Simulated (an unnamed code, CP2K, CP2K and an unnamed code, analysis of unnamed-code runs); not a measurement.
# Levels of V_S (site 2) in Al5AgS8 (F-43m), rung by rung (CP2K and the unnamed code)

Question: at which Fermi levels does V_S (site 2) in Al5AgS8 (F-43m) change its charge, and how much of the answer depends on the basis, the k-points, the functional and the program? The model is a cell of 56 host atoms with 1 S taken out.

Main program and level: CP2K and the unnamed code; CP2K Gaussian and plane waves DFT, PBEsol, SR-DZVP basis, GTH potentials; charged supercells in a uniform background, point-charge correction with alignment at far sites.

### Step 1. The starting structure

The cell holds 55 atoms: 20 Al, 4 Ag and 31 S. Cell: a = 10.072 Å, b = 10.072 Å, c = 10.072 Å, α = 90.0°, β = 90.0°, γ = 90.0°. It derives from Al5AgS8 (space group F-43m). Nearest the centre at fractional (0.613, 0.113, 0.614): Al15 at 2.34 Å, Al4 at 2.34 Å, Al9 at 2.34 Å, Ag23 at 2.38 Å, S25 at 3.23 Å, S35 at 3.23 Å, S37 at 3.24 Å, S51 at 3.56 Å.

As a file:

```xyz
55
Lattice="10.0719 0.0000 0.0000 0.0000 0.0000 -10.0719 0.0000 10.0719 0.0000" Properties=species:S:1:pos:R:3 pbc="T T T"
Al    1.2016    6.2346   -3.8343
Al    1.1991    1.1968   -8.8748
Al    6.2386    1.1979   -3.8391
Al    6.2311    6.2336   -8.8708
Al    3.8422    8.8701   -3.8420
Al    3.8318    3.8371   -8.8730
Al    8.8747    3.8368   -3.8351
Al    8.8735    8.8709   -8.8742
Al    3.8349    6.2393   -1.1958
Al    3.8380    1.2007   -6.2337
Al    8.8710    1.1994   -1.1972
Al    8.8732    6.2353   -6.2336
Al    1.1958    8.8740   -1.2028
Al    1.2008    3.8346   -6.2311
Al    6.2318    3.8374   -1.1990
Al    6.2372    8.8779   -6.2422
Al   -0.0012    5.0342    0.0023
Al    0.0024   -0.0008   -5.0348
Al    5.0343    0.0016   -0.0013
Al    5.0368    5.0357   -5.0353
Ag    2.5221    2.5149   -2.5194
Ag    2.5120    7.5549   -7.5509
Ag    7.5522    7.5506   -2.5191
Ag    7.5569    2.5242   -7.5572
S     3.8887    3.8957   -1.1441
S     3.8934    8.9300   -6.1847
S     8.9258    8.9280   -1.1454
S     8.9291    3.8918   -6.1766
S     1.1428    1.1443   -1.1454
S     1.1437    6.1783   -6.1765
S     6.1809    1.1481   -6.1830
S     1.1462    3.8913   -3.8886
S     1.1438    8.9267   -8.9308
S     6.1849    8.9268   -3.8981
S     6.1751    3.8917   -8.9279
S     3.8963    1.1416   -3.8912
S     3.8884    6.1810   -8.9250
S     8.9298    6.1782   -3.8898
S     8.9282    1.1427   -8.9272
S     3.6940    8.7317   -1.3440
S     3.6934    3.6947   -6.3762
S     8.7277    3.6933   -1.3402
S     8.7317    8.7304   -6.3791
S     1.3405    6.3775   -1.3401
S     1.3443    1.3406   -6.3763
S     6.3767    1.3420   -1.3429
S     6.3774    6.3784   -6.3786
S     1.3443    8.7293   -3.6944
S     1.3397    3.6924   -8.7273
S     6.3774    3.6939   -3.6930
S     6.3785    8.7303   -8.7328
S     3.6955    6.3797   -3.6933
S     3.6930    1.3426   -8.7305
S     8.7318    1.3415   -3.6931
S     8.7293    6.3753   -8.7288
```

The host's dielectric constants go in as inputs: 6.84 for the electrons alone, 11.47 with the ions, computed on the host (DFPT, PBEsol (unnamed code)).

The cell's shortest repeat is 10.1 Å.

The lattice comes from a plane-wave relaxation (unnamed code, PBEsol).

The defect-free supercell was relaxed beforehand, from displaced atoms: they ended at most 0.01 Å from the sites they started about, so the symmetric structure holds.

### Step 2. Band edges

Levels are counted from the valence top, which comes from the defect-free supercell, zone centre alone; the energy of the host comes from the defect-free supercell at the defects' own k-points, so that the host's part of the sampling error cancels.

Input file cell.inp:

```
&GLOBAL
  PROJECT cell
  RUN_TYPE ENERGY_FORCE
  PRINT_LEVEL LOW
&END GLOBAL
&FORCE_EVAL
  METHOD QS
  &DFT
    BASIS_SET_FILE_NAME BASIS_MOLOPT
    POTENTIAL_FILE_NAME GTH_POTENTIALS
    &MGRID
      CUTOFF 500
      REL_CUTOFF 45
      NGRIDS 5
    &END MGRID
    &QS
      METHOD GPW
      EPS_DEFAULT 1.0E-10
    &END QS
    &SCF
      SCF_GUESS ATOMIC
      EPS_SCF 1.0E-6
      MAX_SCF 150
      ADDED_MOS 16
      CHOLESKY OFF
      EPS_EIGVAL 1.0E-7
      &DIAGONALIZATION ON
        ALGORITHM STANDARD
      &END DIAGONALIZATION
      &MIXING ON
        METHOD BROYDEN_MIXING
        ALPHA 0.4
        BETA 1.5
        NBUFFER 8
      &END MIXING
      &SMEAR ON
        METHOD FERMI_DIRAC
        ELECTRONIC_TEMPERATURE [K] 116.045
      &END SMEAR
    &END SCF
    &XC
      &XC_FUNCTIONAL
        &GGA_X_PBE_SOL
        &END GGA_X_PBE_SOL
        &GGA_C_PBE_SOL
        &END GGA_C_PBE_SOL
      &END XC_FUNCTIONAL
    &END XC
    &PRINT
      &KPOINTS ON
      &END KPOINTS
      &MULLIKEN ON
        &EACH
          QS_SCF 0
          GEO_OPT 0
          CELL_OPT 0
          MD 0
        &END EACH
        ADD_LAST NUMERIC
      &END MULLIKEN
      &MO ON
        ENERGIES T
        OCCUPATION_NUMBERS T
        &EACH
          QS_SCF 0
          GEO_OPT 0
          CELL_OPT 0
          MD 0
        &END EACH
        ADD_LAST NUMERIC
      &END MO
      &E_DENSITY_CUBE ON
        STRIDE 2 2 2
        &EACH
          QS_SCF 0
          GEO_OPT 0
          CELL_OPT 0
          MD 0
        &END EACH
        ADD_LAST NUMERIC
      &END E_DENSITY_CUBE
      &V_HARTREE_CUBE ON
        STRIDE 2 2 2
        &EACH
          QS_SCF 0
          GEO_OPT 0
          CELL_OPT 0
          MD 0
        &END EACH
        ADD_LAST NUMERIC
      &END V_HARTREE_CUBE
    &END PRINT
  &END DFT
  &SUBSYS
    &CELL
      A 10.0719001295 0.0000000000 0.0000000000
      B 0.0000000000 10.0719001295 0.0000000000
      C 0.0000000000 0.0000000000 10.0719001295
      PERIODIC XYZ
    &END CELL
    &COORD
      Al  1.2016335446 3.8343038839 6.2345876874
      Al  1.1990715446 8.8748188839 1.1968356874
      Al  6.2386375446 3.8391108839 1.1978566874
      Al  6.2310595446 8.8707848839 6.2336196874
[... 46 atom lines left out ...]
      S   6.3774495446 3.6929578839 3.6938986874
      S   6.3784785446 8.7328158839 8.7302526874
      S   3.6955385446 3.6932948839 6.3797396874
      S   3.6929575446 8.7304538839 1.3426136874
      S   8.7317645446 3.6931488839 1.3414836874
      S   8.7293025446 8.7287508839 6.3752506874
    &END COORD
    &KIND Al
      BASIS_SET DZVP-MOLOPT-SR-GTH-q3
      POTENTIAL GTH-PBE-q3
    &END KIND
    &KIND Ag
      BASIS_SET DZVP-MOLOPT-SR-GTH-q11
      POTENTIAL GTH-PBE-q11
    &END KIND
    &KIND S
      BASIS_SET DZVP-MOLOPT-SR-GTH-q6
      POTENTIAL GTH-PBE-q6
    &END KIND
    &PRINT
      &ATOMIC_COORDINATES ON
      &END ATOMIC_COORDINATES
      &CELL ON
      &END CELL
    &END PRINT
  &END SUBSYS
  &PRINT
    &FORCES ON
    &END FORCES
  &END PRINT
&END FORCE_EVAL
```

Started as:

```console
$ OMP_NUM_THREADS=1 cp2k.psmp -i cell.inp -o cell.out
```

Numbers of over 12 decimals in the logs are rounded to 6 here.

What it wrote:

```text
CP2K| version string:                                       CP2K version 2026.2
 CP2K| Input file name                                                  cell.inp

[...]
GLOBAL| Basis set file name                                        BASIS_MOLOPT
 GLOBAL| Potential file name                                      GTH_POTENTIALS
[...]
GLOBAL| Project name                                                       cell
 GLOBAL| Run type                                                   ENERGY_FORCE
[...]
GLOBAL| Total number of message passing processes                             1
 GLOBAL| Number of threads for this process                                    1
[...]
CELL| Volume [angstrom^3]:                                          1021.725499
 CELL| Vector a [angstrom]:      10.072     0.000     0.000   |a| =    10.071900
 CELL| Vector b [angstrom]:       0.000    10.072     0.000   |b| =    10.071900
 CELL| Vector c [angstrom]:       0.000     0.000    10.072   |c| =    10.071900
[...]
2     Al       1          2.880809                              0.119191
       3     Al       1          2.880658                              0.119342
[...]
55     S        3          6.160439                             -0.160439
      56     S        3          6.160301                             -0.160301
 # Total charge                            296.000000                 -0.000000

 !-----------------------------------------------------------------------------!

 ENERGY| Total FORCE_EVAL ( QS ) energy [hartree]           -517.075407

 FORCES| Atomic forces [hartree/bohr]
 FORCES|   Atom     x               y               z               |f|
 FORCES|      1 -2.07017317E-04  9.70105856E-06 -1.10907633E-04   2.35054851E-04
 FORCES|      2  4.11667317E-05 -1.75515931E-04  1.27782199E-04   2.20972469E-04
 FORCES|      3 -3.65338328E-05  4.23469790E-05  2.49468083E-05   6.12399445E-05
[...]
FORCES|     55 -6.36150585E-05  6.46922656E-05  4.37611792E-05   1.00732347E-04
 FORCES|     56 -9.83953428E-05 -3.04811334E-05  2.04158222E-04   2.28672960E-04
 FORCES| Sum    -7.17887377E-07  7.69304250E-08 -6.98508386E-07
 FORCES| Total atomic force                                       1.00458675E-06
[key lines of the parts left out:]
Fermi energy:                                                 0.234015
Total energy (extrapolated to T->0):                       -517.075484
```

Wall time 2 min (1 thread of Arm Neoverse V1, shared host); peak memory 1.8 GiB.

The gap at this level is 1.46 eV.

Test of the sampling: at the zone centre alone the host's energy lies 24 meV an atom above its value on a shifted 2×2×2 mesh, both taken in plane waves, a warning that formation energies at this sampling may be off by tenths of an eV.

(Continued in part 2 of 5.)

[Logs are printed without paths, hosts, clocks, repeated set-up lines and the standing remarks that a program may print on its own settings, such as how far it seeks lower states.]

[Hosts, paths, dates, database ids (printed as entryN), source tags and the programs' standing remarks are cut or masked in the printed files.]

[For some hosts the program warned that the k-mesh of the response run may be too coarse for force constants and the static dielectric constant; such warnings are not shown here.]

[Charge tables in the logs are Mulliken or Hirshfeld populations, whose sizes and signs can differ; where basis functions stand at a vacancy, SIESTA counts their charge against the missing atom's valence.]

[In relaxation paths of CP2K, step 0 can be the structure after the first move, since the trajectory file begins there, and the last row can be the final structure solved once more.]
